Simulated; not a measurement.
# Simulated STM of Rh(110)-(3x1)-Gd, hollow site, part 2 of 3

What would an STM show on Rh(110)-(3x1)-Gd, hollow site at several biases?

Plane-wave DFT, PBE, built-in PAW (the session's first sound run).

So far. Step 2 (Relaxation): The work function of the upper face is 2.72 eV.

### 3. Images and spectra

This step: plane-wave DFT, PBE, built-in PAW; Tersoff-Hamann images.

In the Tersoff-Hamann model the current follows the density of the states between the Fermi level and the bias, at the tip's place. That density is a faint tail, so the mesh is dense, empty bands are added and converged tightly, and narrow windows give the spectrum.

input.yaml reads:

```yaml
crystal:
  lattice:
    - [3.8, 0.0, 0.0]
    - [0.0, 8.0610173055, 0.0]
    - [0.0, 0.0, 24.9169185349]
  atoms:
    - { symbol: Rh, position: [0.0, 1.7e-09, 0.3411336754] }
    - { symbol: Rh, position: [0.0, 0.3333333317, 0.3411336754] }
    - { symbol: Rh, position: [0.0, 0.6666666667, 0.3411336754] }
    - { symbol: Rh, position: [0.5, 0.1666666667, 0.3950529786] }
    - { symbol: Rh, position: [0.5, 0.5000000017, 0.3950529786] }
    - { symbol: Rh, position: [0.5, 0.8333333317, 0.3950529786] }
    - { symbol: Rh, position: [0.0, 0.0002910832, 0.4471665523] }
    - { symbol: Rh, position: [0.0, 0.3330422502, 0.4471665523] }
    - { symbol: Rh, position: [0.0, 0.6666666667, 0.4477140257] }
    - { symbol: Rh, position: [0.5, 0.1666666667, 0.5054818235] }
    - { symbol: Rh, position: [0.5, 0.5015911574, 0.5062052242] }
    - { symbol: Rh, position: [0.5, 0.831742176, 0.5062052242] }
    - { symbol: Rh, position: [0.0, -0.0039813152, 0.5564676065] }
    - { symbol: Rh, position: [0.0, 0.3373146485, 0.5564676065] }
    - { symbol: Rh, position: [0.0, 0.6666666667, 0.5541562382] }
    - { symbol: Gd, position: [0.5, 0.1666666667, 0.6182014766], spin: 7.0 }
magnetization:
  spin_polarized: true
kpoints:
  mp_grid: { grid: [16, 8, 1] }
hamiltonian:
  xc: pbe
scf:
  occupations: { method: fermi_dirac, width: 0.05 }
  convergence: { dr2_threshold: 1.0e-09 }
  n_extra_bands: 31
efield:
  axis: 3
  dipole_correction: true
  ramp_position: 0.97
  ramp_width: 0.06
output:
  band_densities:
    - { e_range: [-0.3, 0] }
    - { e_range: [-1.0, 0] }
    - { e_range: [-2.0, 0] }
    - { e_range: [0, 0.3] }
    - { e_range: [0, 1.0] }
    - { e_range: [0, 2.0] }
    - { e_range: [-2.0, -1.8] }
    - { e_range: [-1.8, -1.6] }
    - { e_range: [-1.6, -1.4] }
    - { e_range: [-1.4, -1.2] }
    - { e_range: [-1.2, -1.0] }
    - { e_range: [-1.0, -0.8] }
    - { e_range: [-0.8, -0.6] }
    - { e_range: [-0.6, -0.4] }
    - { e_range: [-0.4, -0.2] }
    - { e_range: [-0.2, 0.0] }
    - { e_range: [0.0, 0.2] }
    - { e_range: [0.2, 0.4] }
    - { e_range: [0.4, 0.6] }
    - { e_range: [0.6, 0.8] }
    - { e_range: [0.8, 1.0] }
    - { e_range: [1.0, 1.2] }
    - { e_range: [1.2, 1.4] }
    - { e_range: [1.4, 1.6] }
    - { e_range: [1.6, 1.8] }
    - { e_range: [1.8, 2.0] }
  band_residual_tolerance: 0.0001
  dos: { projected: true, e_range: [-5, 4] }
  write_potential: true
  write_density: true
  volumetric_format: npy
```

Launch:

```
$ dft run input.yaml --threads 4 --pin off --max-ram 12288MiB --backend cpu --events-out ev --progress --plain --runs-dir out
```

Numbers of over 12 decimals in the logs are rounded to 6 here.

The log of the run:

```text
Gd: projections on atomic orbitals take those of the free atom [Kr 4d10] 4f7 5s2 5p6 5d1 6s2, of charge +0.00 (hamiltonian.pseudopotentials.projection_atoms); the dataset's partial waves leave at most 2.5e-4 of an orbital's norm unspanned inside its sphere
[...]
Crystal: 16 atoms, lattice volume = 763.252 Å³
Basis set: ecut = 420 eV, 14957 PW (Γ)
Bands: 168, of which v1, the nominal top of the filled ones, is band 137 counted from 1 (136 counted from 0)
Symmetry: 4 space group operations
k-points: 45 of 128
[...]
Starting moments: Σ|m| = 7 μB on 1 of 16 sites
[...]
SCF iter   1: F=—  HF=-105377.193300 eV  |F-HF|=—  |Δ(HF+E_count)|=         —  Δρ=2.98e-2 (↑2.92e-2 ↓2.98e-2)  dr2=6.54e1  dr2_m=1.18e-1  M=6.988 μB ∫|m|=7.081 μB  β_m=1.00  ethr=3.10e-3  p=0.000 e·Å  D=3.69e-7 V/Å  ΔV_dip=-0.00 eV  dr2_dipole=7.03e0  V_vac-E_F(+/−)=5.85/5.85 eV  ⟨swp⟩=7.9  Hψ=63675  notcnv=0  defer=269
[...]
SCF iter  22: F=-105368.686406 eV  HF=-105368.686406 eV  |F-HF|=8.88e-10  |Δ(HF+E_count)|=  2.47e-10  Δρ=2.41e-7 (↑2.09e-7 ↓2.41e-7)  dr2=8.19e-10  dr2_m=2.38e-10  M=7.094 μB ∫|m|=7.560 μB  ethr=1.00e-12  p=0.326 e·Å  D=7.72e-2 V/Å  ΔV_dip=-1.92 eV  dr2_dipole=2.61e-11  V_vac-E_F(+/−)=2.72/4.64 eV  ⟨swp⟩=15.1  Hψ=65879  notcnv=0
SCF 1 converged in 22 iterations: F = -105368.686406 eV  dr2 = 8.19e-10
[...]
NSCF: frozen V_eff on 45 k-points
efield: sawtooth ramp at fractional position 0.9700 (kept from the solve that this one continues, or follows in the run), width 0.0600; the density the first Hamiltonian is built on has a dipole p = 0.326 e·Å; the dipole correction subtracts the counter field D = 7.72e-2 V/Å, which shifts the + side's vacuum level by -1.92 eV against the − side's; the planar-averaged density in the ramp window peaks in size at 3.7e-6 e/Å³
SCF converged after 22 iterations
Magnetization: 7.0935 μB (140.0468 up, 132.9532 down)
Absolute magnetization: 7.5586 μB (∫|ρ↑−ρ↓|, with the PAW one-centre terms)
[...]
Per-site moments (μB) at R_I (Å): [(0.039775, 1.089831), (0.039775, 1.089831), (0.012185, 1.095457), (-8.047527055598763e-5, 1.098740), (0.00542347, 1.099716), (0.00542347, 1.099716), (0.018157, 1.089831), (0.018157, 1.089831), (0.00224679, 1.094037), (-0.020297, 1.100394), (-0.019443, 1.076319), (-0.019443, 1.076319), (-0.049419, 1.086064), (-0.049419, 1.086064), (-0.054714, 1.076319), (6.910173, 1.157089)]
Free energy (F): -105368.686406 eV
[...]
Internal energy: -105368.462117 eV  (E = F + TS)
E sigma→0 (E₀):  -105368.574262 eV
Entropy (-TS):   -0.224289 eV (-14.018 meV/atom)
Fermi energy:    4.021467 eV
Dipole field:    D = 0.077199 V/Å  (p = 0.325627 e·Å, saw-weighted, corrected)
Work function:   Φ+ = 2.7184 eV   Φ− = 4.6420 eV
[...]
--- Band table (eV; the first three rows and the last of 90) ---
  k-point 0 ↑: bands = [... 133 lower, 3.6158, 3.6929, 3.7405, 3.8608, 3.8729, 3.9803, 4.0922, 4.1609, ... 27 higher]
  k-point 1 ↑: bands = [... 133 lower, 3.6215, 3.7927, 3.8071, 3.8515, 3.9385, 3.9570, 4.0074, 4.0602, ... 27 higher]
  k-point 2 ↑: bands = [... 133 lower, 3.6353, 3.7066, 3.7100, 3.8509, 3.8878, 3.9204, 3.9967, 4.0686, ... 27 higher]
  k-point 44 ↓: bands = [... 133 lower, 4.0939, 4.2329, 4.4276, 4.6016, 4.6150, 4.6329, 4.6473, 4.6506, ... 27 higher]
--- Band densities, each state counted as filled ---
  window                                       electrons  max residual (eV)  cut levels
  e_range: [-0.3, 0]                 4.000000 + 4.015625             3.3e-6           0
  e_range: [-1, 0]                 13.335938 + 13.312500             3.3e-6           0
  e_range: [-2, 0]                 25.187500 + 25.070312             3.3e-6           0
  e_range: [0, 0.3]                  4.281250 + 4.226562             9.4e-6           0
  e_range: [0, 1]                  11.242188 + 16.929688             5.0e-5           0
  e_range: [0, 2]                  15.156250 + 21.390625             4.9e-6           0
  e_range: [-2, -1.8]                2.257812 + 2.070312             2.2e-6           0
  e_range: [-1.8, -1.6]              1.664062 + 1.750000             2.2e-6           0
  e_range: [-1.6, -1.4]              2.648438 + 2.546875             2.1e-6           0
  e_range: [-1.4, -1.2]              2.632812 + 2.679688             2.1e-6           0
  e_range: [-1.2, -1]                2.648438 + 2.710938             2.2e-6           0
  e_range: [-1, -0.8]                2.679688 + 2.625000             2.2e-6           0
  e_range: [-0.8, -0.6]              2.367188 + 2.328125             2.2e-6           0
  e_range: [-0.6, -0.4]              2.890625 + 2.929688             2.2e-6           0
  e_range: [-0.4, -0.2]              2.726562 + 2.687500             2.2e-6           0
  e_range: [-0.2, 0]                 2.671875 + 2.742188             3.3e-6           0
  e_range: [0, 0.2]                  2.695312 + 2.695312             9.4e-6           0
  e_range: [0.2, 0.4]                2.750000 + 2.843750             8.2e-6           0
  e_range: [0.4, 0.6]                2.593750 + 2.718750             5.0e-5           0
  e_range: [0.6, 0.8]                2.171875 + 2.171875             2.7e-5           0
  e_range: [0.8, 1]                  1.031250 + 6.500000             3.5e-5           0
  e_range: [1, 1.2]                  0.851562 + 1.507812             3.9e-6           0
  e_range: [1.2, 1.4]                0.843750 + 0.695312             4.3e-6           0
  e_range: [1.4, 1.6]                0.476562 + 0.929688             3.8e-6           0
  e_range: [1.6, 1.8]                0.726562 + 0.546875             4.9e-6           0
  e_range: [1.8, 2]                  1.015625 + 0.781250             4.4e-6           0
```

Wall time 31 min (4 threads of Arm Neoverse V2, shared host); peak memory 11 GiB; 2 h of CPU time.

In the SCF lines HF is the Harris–Foulkes energy and dr2 the Hartree energy of the density residual, in eV; the loop may stop once dr2 is under the threshold and the program's other checks hold. Hψ counts applications of the Hamiltonian.

Numbers from this step:

```
energy at zero smearing        : -105368.5743 eV
total moment                   : 7.094 μB
work function, upper face      : 2.718 eV
work function, lower face      : 4.642 eV
dipole along the normal        : 0.3256 e·Å
decay constant at -0.3 V       : 0.8286 Å⁻¹
decay constant at -1 V         : 0.8771 Å⁻¹
decay constant at -2 V         : 0.9166 Å⁻¹
decay constant at +0.3 V       : 0.8034 Å⁻¹
decay constant at +1 V         : 0.7021 Å⁻¹
step between the vacuum levels : -1.924 eV
```

Tip height over the top atom over a1 and a2. Constant current at the density 3.235e-04 e/Å^3, sample bias +1 V.

Ten even steps from '_' (2.18 Å) to '@' (4.52 Å):
```
%%%%%%%%%%%%%%%%%%%%%%%%%%%%%%%%%%%%%%%%%%%%%%%%%%%%%%
######################################################
******************************************************
++++++++++++++++++++++============++++++++++++++++++++
------------------------------------------------------
::::::::::::::::::::::::::::::::::::::::::::::::::::::
....................________________..................
______________________________________________________
______________________________________________________
______________________________________________________
....................________________..................
::::::::::::::::::::::::::::::::::::::::::::::::::::::
------------------------------------------------------
++++++++++++++++++++++============++++++++++++++++++++
******************************************************
######################################################
%%%%%%%%%%%%%%%%%%%%%%%%%%%%%%%%%%%%%%%%%%%%%%%%%%%%%%
%%%%%%%%%%%%%%%%%%%%%%%%%%%%%%%%%%%%%%%%%%%%%%%%%%%%%%
@@@@@@@@@@@@@@@@@@@@@@@@@@@@@@@@@@@@@@@@@@@@@@@@@@@@@@
@@@@@@@@@@@@@@@@@@@@@@@@@@@@@@@@@@@@@@@@@@@@@@@@@@@@@@
@@@@@@@@@@@@@@@@@@@@@@@@@@@@@@@@@@@@@@@@@@@@@@@@@@@@@@
@@@@@@@@@@@@@@@@@@@@@@@@@@@@@@@@@@@@@@@@@@@@@@@@@@@@@@
@@@@@@@@@@@@@@@@@@@@@@@@@@@@@@@@@@@@@@@@@@@@@@@@@@@@@@
@@@@@@@@@@@@@@@@@@@@@@@@@@@@@@@@@@@@@@@@@@@@@@@@@@@@@@
@@@@@@@@@@@@@@@@@@@@@@@@@@@@@@@@@@@@@@@@@@@@@@@@@@@@@@
@@@@@@@@@@@@@@@@@@@@@@@@@@@@@@@@@@@@@@@@@@@@@@@@@@@@@@
%%%%%%%%%%%%%%%%%%%%%%%%%%%%%%%%%%%%%%%%%%%%%%%%%%%%%%
```
Columns: a1 from 0 to 0.963; rows upwards: a2 from 0 to 0.963.

Tip height over the top atom over a1 and a2. Constant current at the density 3.393e-05 e/Å^3, sample bias -0.3 V, tip polarisation 0.4 along the up spin.

Ten even steps from '_' (2.82 Å) to '@' (4.42 Å):
```
######################################################
################************************##############
******************++++++++++++++++++++****************
++++++++========================================++++++
------------------------------------------------------
::::::::::::::::::::::::::::::::::::::::::::::::::::::
......................................................
______________________________________________________
______________________________________________________
______________________________________________________
......................................................
::::::::::::::::::::::::::::::::::::::::::::::::::::::
------------------------------------------------------
++++++++========================================++++++
******************++++++++++++++++++++****************
################************************##############
######################################################
%%%%%%%%%%%%%%%%%%%%%%%%%%%%%%%%%%%%%%%%%%%%%%%%%%%%%%
@@@@@@@@@@@@@@@@@@@@@@@@@@@@@@@@@@@@@@@@@@@@@@@@@@@@@@
@@@@@@@@@@@@@@@@@@@@@@@@@@@@@@@@@@@@@@@@@@@@@@@@@@@@@@
@@@@@@@@@@@@@@@@@@@@@@@@@@@@@@@@@@@@@@@@@@@@@@@@@@@@@@
@@@@@@@@@@@@@@@@@@@@@@@@@@@@@@@@@@@@@@@@@@@@@@@@@@@@@@
@@@@@@@@@@@@@@@@@@@@@@@@@@@@@@@@@@@@@@@@@@@@@@@@@@@@@@
@@@@@@@@@@@@@@@@@@@@@@@@@@@@@@@@@@@@@@@@@@@@@@@@@@@@@@
@@@@@@@@@@@@@@@@@@@@@@@@@@@@@@@@@@@@@@@@@@@@@@@@@@@@@@
@@@@@@@@@@@@@@@@@@@@@@@@@@@@@@@@@@@@@@@@@@@@@@@@@@@@@@
%%%%%%%%%%%%%%%%%%%%%%%%%%%%%%%%%%%%%%%%%%%%%%%%%%%%%%
```
Columns: a1 from 0 to 0.963; rows upwards: a2 from 0 to 0.963.

Tip height over the top atom over a1 and a2. Constant current at the density 8.389e-05 e/Å^3, sample bias -2 V.

Values in Å, 12 rows by 16 columns, each cell a mean:
```
3.99 3.99 3.99 3.98 3.98 3.97 3.97 3.97 3.96 3.97 3.97 3.97 3.98 3.98 3.99 3.99
3.66 3.66 3.65 3.65 3.64 3.63 3.62 3.62 3.62 3.62 3.62 3.63 3.64 3.65 3.66 3.66
3.30 3.30 3.29 3.27 3.26 3.24 3.23 3.22 3.22 3.23 3.24 3.25 3.27 3.28 3.29 3.30
3.07 3.06 3.05 3.03 3.01 2.99 2.97 2.96 2.96 2.97 2.98 3.00 3.02 3.04 3.05 3.06
3.14 3.14 3.13 3.11 3.09 3.07 3.06 3.05 3.04 3.05 3.06 3.08 3.10 3.12 3.13 3.14
3.46 3.46 3.45 3.44 3.43 3.41 3.40 3.40 3.40 3.40 3.41 3.42 3.43 3.44 3.45 3.46
3.82 3.82 3.81 3.81 3.80 3.79 3.79 3.78 3.78 3.78 3.79 3.80 3.80 3.81 3.81 3.82
4.11 4.11 4.10 4.10 4.10 4.09 4.09 4.09 4.09 4.09 4.09 4.10 4.10 4.10 4.11 4.11
4.30 4.30 4.30 4.30 4.30 4.30 4.29 4.29 4.29 4.29 4.29 4.30 4.30 4.30 4.30 4.30
4.38 4.38 4.38 4.38 4.38 4.38 4.38 4.38 4.38 4.38 4.38 4.38 4.38 4.38 4.38 4.38
4.36 4.36 4.36 4.35 4.35 4.35 4.35 4.35 4.35 4.35 4.35 4.35 4.35 4.35 4.36 4.36
4.23 4.23 4.23 4.23 4.23 4.22 4.22 4.22 4.22 4.22 4.22 4.22 4.23 4.23 4.23 4.23
```
Columns: a1 from 0 to 0.963; rows upwards: a2 from 0 to 0.963.

Tip height over the top atom over a1 and a2. Constant current at the density 8.870e-05 e/Å^3, sample bias -2 V, tip polarisation 0.4 along the up spin.

Values in Å, 12 rows by 16 columns, each cell a mean:
```
3.99 3.99 3.99 3.98 3.98 3.97 3.97 3.96 3.96 3.96 3.97 3.97 3.98 3.98 3.99 3.99
3.66 3.65 3.65 3.64 3.63 3.62 3.61 3.61 3.61 3.61 3.62 3.63 3.64 3.64 3.65 3.66
3.29 3.28 3.27 3.26 3.25 3.23 3.22 3.21 3.21 3.21 3.22 3.24 3.25 3.27 3.28 3.29
3.04 3.04 3.03 3.01 2.99 2.97 2.95 2.94 2.94 2.94 2.96 2.98 3.00 3.02 3.03 3.04
3.12 3.12 3.11 3.09 3.07 3.05 3.04 3.03 3.02 3.03 3.04 3.06 3.08 3.10 3.11 3.12
3.45 3.45 3.44 3.43 3.42 3.40 3.39 3.39 3.39 3.39 3.40 3.41 3.42 3.43 3.44 3.45
3.82 3.81 3.81 3.80 3.80 3.79 3.78 3.78 3.78 3.78 3.79 3.79 3.80 3.81 3.81 3.82
4.11 4.11 4.11 4.10 4.10 4.09 4.09 4.09 4.09 4.09 4.09 4.10 4.10 4.10 4.11 4.11
4.30 4.30 4.30 4.30 4.30 4.30 4.30 4.29 4.29 4.29 4.30 4.30 4.30 4.30 4.30 4.30
4.38 4.38 4.38 4.38 4.38 4.38 4.38 4.38 4.38 4.38 4.38 4.38 4.38 4.38 4.38 4.38
4.36 4.36 4.36 4.36 4.36 4.35 4.35 4.35 4.35 4.35 4.35 4.36 4.36 4.36 4.36 4.36
4.24 4.23 4.23 4.23 4.23 4.22 4.22 4.22 4.22 4.22 4.22 4.23 4.23 4.23 4.23 4.24
```
Columns: a1 from 0 to 0.963; rows upwards: a2 from 0 to 0.963.

Density over a1 and a2. Constant height 4 Å over the top atom, sample bias +1 V, tip polarisation 0.4 along the up spin.

Values in units of 1e-4 e/Å³, 12 rows by 16 columns, each cell a mean:
```
3.5 3.5 3.4 3.4 3.4 3.4 3.4 3.4 3.4 3.4 3.4 3.4 3.4 3.4 3.5 3.5
1.8 1.8 1.8 1.8 1.8 1.8 1.8 1.8 1.8 1.8 1.8 1.8 1.8 1.8 1.8 1.8
0.9 0.9 0.9 0.9 0.9 0.9 0.9 0.9 0.9 0.9 0.9 0.9 0.9 0.9 0.9 0.9
0.6 0.6 0.6 0.6 0.6 0.6 0.6 0.6 0.6 0.6 0.6 0.6 0.6 0.6 0.6 0.6
0.7 0.7 0.7 0.7 0.7 0.7 0.7 0.7 0.7 0.7 0.7 0.7 0.7 0.7 0.7 0.7
1.3 1.3 1.3 1.3 1.3 1.3 1.3 1.3 1.3 1.3 1.3 1.3 1.3 1.3 1.3 1.3
2.5 2.5 2.5 2.5 2.5 2.5 2.5 2.4 2.4 2.5 2.5 2.5 2.5 2.5 2.5 2.5
4.4 4.4 4.4 4.4 4.4 4.4 4.4 4.3 4.3 4.3 4.4 4.4 4.4 4.4 4.4 4.4
6.7 6.6 6.6 6.6 6.6 6.6 6.6 6.6 6.6 6.6 6.6 6.6 6.6 6.6 6.6 6.6
7.9 7.9 7.9 7.9 7.9 7.9 7.9 7.9 7.9 7.9 7.9 7.9 7.9 7.9 7.9 7.9
7.5 7.5 7.5 7.5 7.5 7.5 7.5 7.5 7.5 7.5 7.5 7.5 7.5 7.5 7.5 7.5
5.7 5.7 5.7 5.7 5.7 5.7 5.7 5.7 5.7 5.7 5.7 5.7 5.7 5.7 5.7 5.7
```
Columns: a1 from 0 to 0.963; rows upwards: a2 from 0 to 0.963.

Table of local density of states 4 A over the top atom by energy, zero at the Fermi level; values in e/(Å³ eV):

```tsv
energy (eV)	mean over the cell	over Gd (atom 16)
-1.90	7.4e-6	1.7e-5
-1.70	6.8e-6	1.4e-5
-1.50	1.9e-5	3.9e-5
-1.30	3.6e-5	7.6e-5
-1.10	4.8e-5	9.6e-5
-0.90	4.2e-5	1.0e-4
-0.70	4.0e-5	9.0e-5
-0.50	3.4e-5	7.5e-5
-0.30	6.1e-5	1.2e-4
-0.10	1.3e-4	2.6e-4
0.10	1.5e-4	3.0e-4
0.30	1.1e-4	2.1e-4
0.50	9.4e-5	1.9e-4
0.70	2.4e-4	5.4e-4
0.90	0.00104	0.00233
1.10	0.00252	0.00570
1.30	0.00269	0.00583
1.50	0.00275	0.00574
1.70	0.00146	0.00259
1.90	0.00177	0.00267
```

The spin polarisation of the vacuum states at 4 A by energy, zero at the Fermi level:

```tsv
energy (eV)	mean over the cell	over Gd (atom 16)
-1.90	0.146	0.120
-1.70	0.0860	0.0847
-1.50	0.379	0.403
-1.30	0.0862	0.0870
-1.10	0.0606	0.0492
-0.90	0.0713	0.0874
-0.70	0.196	0.205
-0.50	0.124	0.104
-0.30	0.232	0.240
-0.10	0.128	0.140
0.10	0.0759	0.0838
0.30	0.0369	0.0141
0.50	0.0984	0.0986
0.70	0.336	0.366
0.90	0.354	0.407
1.10	0.764	0.764
1.30	-0.263	-0.269
1.50	-0.617	-0.665
1.70	-0.229	-0.295
1.90	-0.101	-0.396
```

States from -2 to 0 eV. Planar mean of the window's density against height over the top atom:

```tsv
height over the top atom (Å)	planar mean of the window's density (e/Å³)
1.50	0.00571
1.75	0.00395
2.00	0.00270
2.25	0.00181
2.50	0.00120
2.75	7.8e-4
3.00	5.1e-4
3.25	3.3e-4
3.50	2.1e-4
3.75	1.3e-4
4.00	8.4e-5
4.25	5.3e-5
4.50	3.3e-5
4.75	2.1e-5
5.00	1.3e-5
5.25	8.1e-6
5.50	5.0e-6
5.75	3.1e-6
6.00	1.9e-6
6.25	1.2e-6
6.50	7.4e-7
6.75	4.6e-7
7.00	2.9e-7
7.25	1.8e-7
```

(Part 2 of 3 ends here.)

[Logs are printed without paths, hosts, clocks, repeated set-up lines and the standing remarks that a program may print on its own settings, such as how far it seeks lower states.]

[Hosts, paths, dates, database ids (printed as entryN), source tags and the programs' standing remarks are cut or masked in the printed files.]
